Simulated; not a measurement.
# Fe/AgBr/Fe: conductance against the thickness of the layer, part 5 of 9

Wanted: T(E), the conductance and its decay constant for Fe/AgBr/Fe. Both electrodes are Fe bcc(001) sqrt2 x sqrt2; the barrier is AgBr rock salt(001) (non-polar). In the first transport cell, after relaxation, the nearest pair of electrode and barrier is Fe–Br at 2.65 Å, along the normal, at the lower face and Fe–Br at 2.65 Å, along the normal, at the upper one. All share a net of side 4.13 Å, which strains the lower electrode by +3.2 % and the barrier by +0.0 %, against typed lattice constants near PBE's. The first steps treat the bulk electrodes alone.

PBE DFT, plane waves, PAW files (the session's first sound run).

So far, conductance of the junction (G₀): step 5 (conductance, atomic planes in the barrier 2, gap between …) 0.115.

### Step 6. Antiparallel alignment, atomic planes in the barrier 2, gap between the electrodes 8.32 Å

Level of this step: PBE DFT, plane waves, PAW files; ballistic transmission by layer matching between semi-infinite leads.

The upper electrode's moments are reversed. Majority states of one side then meet minority states of the other.

Contents of input.yaml:

```yaml
crystal:
  lattice:
    - [4.13, 0.0, 0.0]
    - [0.0, 4.13, 0.0]
    - [0.0, 0.0, 55.1519168955]
  atoms:
    - { symbol: Fe, position: [0.0, 0.0, 0.1269221524], spin: 2.4 }
    - { symbol: Fe, position: [0.5, 0.5, 0.1269221524], spin: 2.4 }
    - { symbol: Fe, position: [0.5, 0.0, 0.15181723], spin: 2.4 }
    - { symbol: Fe, position: [0.0, 0.5, 0.15181723], spin: 2.4 }
    - { symbol: Fe, position: [0.0, 0.0, 0.1767123076], spin: 2.4 }
    - { symbol: Fe, position: [0.5, 0.5, 0.1767123076], spin: 2.4 }
    - { symbol: Fe, position: [0.5, 0.0, 0.2016073852], spin: 2.4 }
    - { symbol: Fe, position: [0.0, 0.5, 0.2016073852], spin: 2.4 }
    - { symbol: Fe, position: [0.0, 0.0, 0.2265024629], spin: 2.4 }
    - { symbol: Fe, position: [0.5, 0.5, 0.2265024629], spin: 2.4 }
    - { symbol: Fe, position: [0.5, 0.0, 0.2513975405], spin: 2.4 }
    - { symbol: Fe, position: [0.0, 0.5, 0.2513975405], spin: 2.4 }
    - { symbol: Fe, position: [0.0, 0.0, 0.2762926181], spin: 2.4 }
    - { symbol: Fe, position: [0.5, 0.5, 0.2762926181], spin: 2.4 }
    - { symbol: Fe, position: [0.5, 0.0, 0.3011876957], spin: 2.4 }
    - { symbol: Fe, position: [0.0, 0.5, 0.3011876957], spin: 2.4 }
    - { symbol: Fe, position: [0.0, 0.0, 0.3260827733], spin: 2.4 }
    - { symbol: Fe, position: [0.5, 0.5, 0.3260827733], spin: 2.4 }
    - { symbol: Fe, position: [0.5, 0.0, 0.350977851], spin: 2.4 }
    - { symbol: Fe, position: [0.0, 0.5, 0.350977851], spin: 2.4 }
    - { symbol: Fe, position: [0.0, 0.0, 0.3758729286], spin: 2.4 }
    - { symbol: Fe, position: [0.5, 0.5, 0.3758729286], spin: 2.4 }
    - { symbol: Fe, position: [0.5, 0.0, 0.4007680062], spin: 2.4 }
    - { symbol: Fe, position: [0.0, 0.5, 0.4007680062], spin: 2.4 }
    - { symbol: Fe, position: [0.0, 0.0, 0.4258032171], spin: 2.4 }
    - { symbol: Fe, position: [0.5, 0.5, 0.4233957441], spin: 2.4 }
    - { symbol: Br, position: [0.0, 0.0, 0.4738916099] }
    - { symbol: Ag, position: [0.5, 0.5, 0.4721514587] }
    - { symbol: Br, position: [0.5, 0.5, 0.526108485] }
    - { symbol: Ag, position: [0.0, 0.0, 0.5278486001] }
    - { symbol: Fe, position: [0.5, 0.5, 0.5741968002], spin: -2.4 }
    - { symbol: Fe, position: [0.0, 0.0, 0.5766042447], spin: -2.4 }
    - { symbol: Fe, position: [0.0, 0.5, 0.5992319938], spin: -2.4 }
    - { symbol: Fe, position: [0.5, 0.0, 0.5992319938], spin: -2.4 }
    - { symbol: Fe, position: [0.5, 0.5, 0.6241270714], spin: -2.4 }
    - { symbol: Fe, position: [0.0, 0.0, 0.6241270714], spin: -2.4 }
    - { symbol: Fe, position: [0.0, 0.5, 0.649022149], spin: -2.4 }
    - { symbol: Fe, position: [0.5, 0.0, 0.649022149], spin: -2.4 }
    - { symbol: Fe, position: [0.5, 0.5, 0.6739172267], spin: -2.4 }
    - { symbol: Fe, position: [0.0, 0.0, 0.6739172267], spin: -2.4 }
    - { symbol: Fe, position: [0.0, 0.5, 0.6988123043], spin: -2.4 }
    - { symbol: Fe, position: [0.5, 0.0, 0.6988123043], spin: -2.4 }
    - { symbol: Fe, position: [0.5, 0.5, 0.7237073819], spin: -2.4 }
    - { symbol: Fe, position: [0.0, 0.0, 0.7237073819], spin: -2.4 }
    - { symbol: Fe, position: [0.0, 0.5, 0.7486024595], spin: -2.4 }
    - { symbol: Fe, position: [0.5, 0.0, 0.7486024595], spin: -2.4 }
    - { symbol: Fe, position: [0.5, 0.5, 0.7734975371], spin: -2.4 }
    - { symbol: Fe, position: [0.0, 0.0, 0.7734975371], spin: -2.4 }
    - { symbol: Fe, position: [0.0, 0.5, 0.7983926148], spin: -2.4 }
    - { symbol: Fe, position: [0.5, 0.0, 0.7983926148], spin: -2.4 }
    - { symbol: Fe, position: [0.5, 0.5, 0.8232876924], spin: -2.4 }
    - { symbol: Fe, position: [0.0, 0.0, 0.8232876924], spin: -2.4 }
    - { symbol: Fe, position: [0.0, 0.5, 0.84818277], spin: -2.4 }
    - { symbol: Fe, position: [0.5, 0.0, 0.84818277], spin: -2.4 }
    - { symbol: Fe, position: [0.5, 0.5, 0.8730778476], spin: -2.4 }
    - { symbol: Fe, position: [0.0, 0.0, 0.8730778476], spin: -2.4 }
magnetization:
  spin_polarized: true
kpoints:
  mp_grid: { grid: [8, 8, 1] }
scf:
  occupations: { method: fermi_dirac, width: 0.1 }
  max_iter: 150
hamiltonian:
  xc: pbe
output:
  transmission:
    kmesh: [18, 18]
    e_range: [-0.26, 0.27]
    de: 0.0375
    leads: [[10, 12], [42, 44]]
```

Run with:

```
$ dft run input.yaml --threads 8 --pin off --max-ram 40960MiB --backend cuda --events-out ev --progress --plain --runs-dir out
```

Numbers of over 12 decimals in the logs are rounded to 6 here.

Output:

```text
[...]
Crystal: 56 atoms, lattice volume = 940.721 Å³
Basis set: ecut = 420 eV, 18329 PW (Γ)
Bands: 606, of which v1, the nominal top of the filled ones, is band 442 counted from 1 (441 counted from 0)
Symmetry: 8 space group operations
[...]
k-points: 15 of 64
[...]
Starting moments: Σ|m| = 124.8 μB on 52 of 56 sites
Starting magnetic order: antiferromagnet; an inversion exchanges its spin sublattices: spin-degenerate at every k-point
[...]
SCF iter   1: F=—  HF=-253722.414142 eV  |F-HF|=—  |Δ(HF+E_count)|=         —  Δρ=6.51e-2 (↑6.51e-2 ↓6.51e-2)  dr2=1.28e3  dr2_m=1.52e1  M=0.001 μB ∫|m|=125.079 μB  β_m=0.30  ethr=3.10e-3  ⟨swp⟩=6.6  Hψ=75802  notcnv=0  defer=1332
[...]
SCF iter   6: F=—  HF=-253724.301375 eV  |F-HF|=—  |Δ(HF+E_count)|=   6.00e-2  Δρ=3.83e-3 (↑3.83e-3 ↓3.80e-3)  dr2=4.19e0  dr2_m=2.40e-2  M=0.007 μB ∫|m|=130.668 μB  β_m=0.57  ethr=9.35e-4  ⟨swp⟩=2.0  Hψ=24064  notcnv=0  defer=2190
[...]
SCF iter  16: F=—  HF=-253724.120223 eV  |F-HF|=—  |Δ(HF+E_count)|=   4.55e-8  Δρ=2.81e-6 (↑2.38e-6 ↓2.81e-6)  dr2=1.42e-7  dr2_m=3.58e-8  M=0.000 μB ∫|m|=130.750 μB  β_m=0.50  ethr=1.38e-10  ⟨swp⟩=2.2  Hψ=24236  notcnv=0  defer=2188
SCF iter  17: F=—  HF=-253724.120223 eV  |F-HF|=—  |Δ(HF+E_count)|=   3.58e-8  Δρ=8.74e-7 (↑8.74e-7 ↓7.90e-7)  dr2=1.90e-8  dr2_m=3.38e-9  M=-0.000 μB ∫|m|=130.750 μB  β_m=0.54  ethr=1.60e-11  ⟨swp⟩=2.6  Hψ=32981  notcnv=0  defer=2188
[...]
SCF 1 converged in 18 iterations: F = -253724.120223 eV  dr2 = 4.89e-8
[...]
SCF converged after 18 iterations
[...]
--- Transmission ---
  basis      : 145 plane waves across, 41 finite elements along
  points     : 55, standing for a mesh of 18 x 18
  on the GPU : 55 up, 55 down of these points
[...]
filled         : 18.5 meV over the level at which it is neutral
    channels       : 4.203704e0 up, 1.956790e0 down
[...]
filled         : 15.9 meV over the level at which it is neutral
    channels       : 1.932099e0 up, 4.253086e0 down
[...]
junction   : crystal 0 to crystal 1, 14.55 to 39.23 Å
    transmission   : 7.684626e-2 up, 7.701344e-2 down
[...]
resistance     : 2.9790e-2 Ω µm² beyond half of each lead's own
```

Wall time 3 min (1 × NVIDIA GB200 with 8 threads of Arm Neoverse V2, shared host); peak memory 2.8 GiB.

Numbers from this step:

```
free energy                                   : -253724.1202 eV
transmission at the Fermi level, spin up      : 0.07685
transmission at the Fermi level, spin down    : 0.07701
potential step in the lower lead              : 72.8 meV
potential step in the upper lead              : 9.7 meV
junction conductance                          : 3.27e13 S/m²
error estimates by source, in the log's order : 0.1, 9.1, 16.8, 67.9, 9 %
resistance-area product beyond the leads      : 0.02979 Ω um²
```

Each spin. Table of transmission, zone mean by energy, zero at the Fermi level:

```csv
energy (eV),"transmission, up","transmission, down"
-0.260,0.0837,0.0838
-0.223,0.0824,0.0818
-0.185,0.0741,0.0771
-0.147,0.0724,0.0738
-0.110,0.0500,0.0501
-0.072,0.0359,0.0347
-0.035,0.0595,0.0592
0.003,0.0769,0.0770
0.040,0.0822,0.0816
0.077,0.113,0.117
0.115,0.131,0.131
0.152,0.128,0.138
0.190,0.142,0.145
0.228,0.164,0.154
0.265,0.157,0.155
```

Each spin. Open channels, zone mean against energy, zero at the Fermi level:

```csv
energy (eV),"lower lead, up","upper lead, up","lower lead, down","upper lead, down"
-0.260,4.62,2.99,3.05,4.62
-0.223,4.67,2.86,2.86,4.65
-0.185,4.54,2.60,2.65,4.68
-0.147,4.64,2.46,2.49,4.51
-0.110,4.44,2.23,2.20,4.46
-0.072,4.32,2.07,2.09,4.33
-0.035,4.29,2.06,2.08,4.34
0.003,4.20,1.93,1.96,4.25
0.040,3.84,1.82,1.85,3.89
0.077,3.59,1.81,1.83,3.64
0.115,3.27,1.71,1.71,3.36
0.152,2.88,1.82,1.75,2.94
0.190,2.68,1.83,1.85,2.69
0.228,2.37,1.94,1.90,2.39
0.265,2.34,2.02,1.98,2.34
```

Transmission over k1 and k2. At 0.0025 eV from the Fermi level, spin up.

log10 of the mean of each cell. Values, 12 rows by 16 columns:
```
-0.1 -0.2 -0.5 -1.5 -2.7 -2.5 -1.7 -1.4 -1.3 -1.4 -1.8 -2.5 -2.7 -1.4 -0.5 -0.2
-0.7 -0.7 -1.1 -2.8 -3.3 -2.3 -1.6 -1.3 -1.2 -1.3 -1.6 -2.4 -3.2 -2.7 -1.0 -0.7
-2.5 -2.6 -2.9 -3.6 -4.9 -2.7 -1.9 -0.7 -0.9 -0.7 -2.0 -2.8 -4.9 -3.5 -2.9 -2.5
-2.6 -2.5 -2.3 -2.4 -2.8 -3.6 -2.6 -0.7 -0.9 -0.8 -2.6 -3.5 -2.8 -2.4 -2.3 -2.5
-1.6 -1.6 -1.4 -1.5 -0.9 -1.1 -2.7 -3.1 -3.1 -3.2 -2.6 -1.0 -1.0 -1.5 -1.4 -1.6
-1.4 -1.4 -1.2 -1.3 -0.6 -0.8 -2.3 -3.6 -3.8 -3.5 -2.2 -0.7 -0.7 -1.3 -1.2 -1.4
-1.5 -1.5 -1.3 -1.4 -0.6 -0.8 -2.5 -3.3 -3.3 -3.3 -2.4 -0.7 -0.7 -1.4 -1.3 -1.5
-2.1 -2.0 -1.8 -1.9 -2.3 -2.9 -2.6 -2.1 -1.9 -2.1 -2.6 -2.9 -2.2 -1.9 -1.9 -2.0
-2.7 -2.8 -3.2 -3.8 -5.0 -2.9 -2.2 -0.4 -0.7 -0.5 -2.2 -3.0 -4.9 -3.8 -3.2 -2.8
-1.3 -1.4 -2.5 -3.4 -3.6 -2.4 -1.6 -1.3 -1.3 -1.4 -1.7 -2.4 -3.6 -3.5 -2.4 -1.3
-0.2 -0.3 -0.6 -1.8 -2.8 -2.4 -1.7 -1.4 -1.3 -1.4 -1.7 -2.5 -2.8 -1.7 -0.5 -0.3
-0.2 -0.1 -0.5 -1.3 -2.6 -2.6 -1.8 -1.5 -1.4 -1.5 -1.9 -2.7 -2.5 -1.3 -0.4 -0.1
```
Columns: k1 (b1) from -0.5 to 0.444; rows upwards: k2 (b2) from -0.5 to 0.444.

Transmission over k1 and k2. At 0.0025 eV from the Fermi level, spin dn.

log10 of the mean of each cell. Values, 12 rows by 16 columns:
```
-0.1 -0.2 -0.5 -1.5 -2.7 -2.5 -1.7 -1.4 -1.3 -1.4 -1.8 -2.5 -2.7 -1.4 -0.5 -0.2
-0.7 -0.7 -1.1 -2.8 -3.3 -2.3 -1.6 -1.3 -1.2 -1.3 -1.6 -2.4 -3.2 -2.8 -1.0 -0.7
-2.5 -2.6 -2.9 -3.6 -4.9 -2.7 -1.9 -0.7 -0.9 -0.7 -2.0 -2.8 -4.9 -3.5 -2.9 -2.5
-2.6 -2.5 -2.3 -2.4 -2.8 -3.6 -2.6 -0.7 -0.9 -0.8 -2.6 -3.5 -2.8 -2.4 -2.3 -2.5
-1.6 -1.6 -1.4 -1.5 -0.9 -1.1 -2.7 -3.2 -3.1 -3.2 -2.6 -1.0 -1.0 -1.5 -1.4 -1.6
-1.4 -1.4 -1.2 -1.3 -0.6 -0.8 -2.3 -3.6 -3.8 -3.5 -2.2 -0.7 -0.7 -1.3 -1.2 -1.4
-1.5 -1.5 -1.3 -1.4 -0.6 -0.8 -2.5 -3.4 -3.3 -3.3 -2.4 -0.7 -0.7 -1.4 -1.3 -1.5
-2.1 -2.0 -1.8 -1.9 -2.3 -2.9 -2.6 -2.1 -1.9 -2.1 -2.6 -2.9 -2.2 -1.9 -1.8 -2.0
-2.7 -2.8 -3.2 -3.8 -4.9 -2.9 -2.2 -0.4 -0.7 -0.5 -2.2 -3.0 -4.9 -3.8 -3.2 -2.8
-1.3 -1.4 -2.5 -3.4 -3.6 -2.4 -1.6 -1.3 -1.3 -1.4 -1.7 -2.4 -3.6 -3.5 -2.5 -1.3
-0.2 -0.3 -0.6 -1.8 -2.8 -2.4 -1.7 -1.4 -1.3 -1.4 -1.7 -2.5 -2.8 -1.7 -0.5 -0.3
-0.2 -0.1 -0.5 -1.3 -2.6 -2.6 -1.8 -1.5 -1.4 -1.5 -1.9 -2.7 -2.5 -1.3 -0.4 -0.1
```
Columns: k1 (b1) from -0.5 to 0.444; rows upwards: k2 (b2) from -0.5 to 0.444.

G = 3.3e13 S/m² (1/G = 0.0306 Ω µm²), 0.63 times the parallel value, a change inside the error estimates. The largest error estimate is 68 %, from the leads' potential steps. In the worse lead the potential repeats within 73 meV, which the program flags as too much for a lead, so G carries that doubt. The magnetoresistance is (5.2e13 − 3.3e13) / 3.3e13 = 60 %, on conductances with error estimates of 236 and 68 %. Julliere's model, TMR = 2P² / (1 − P²) for like electrodes, would need P = √(TMR / (2 + TMR)) = 0.48.

[end of part 5 of 9]

[Logs are printed without paths, hosts, clocks, repeated set-up lines and the standing remarks that a program may print on its own settings, such as how far it seeks lower states.]

[Hosts, paths, dates, database ids (printed as entryN), source tags and the programs' standing remarks are cut or masked in the printed files.]
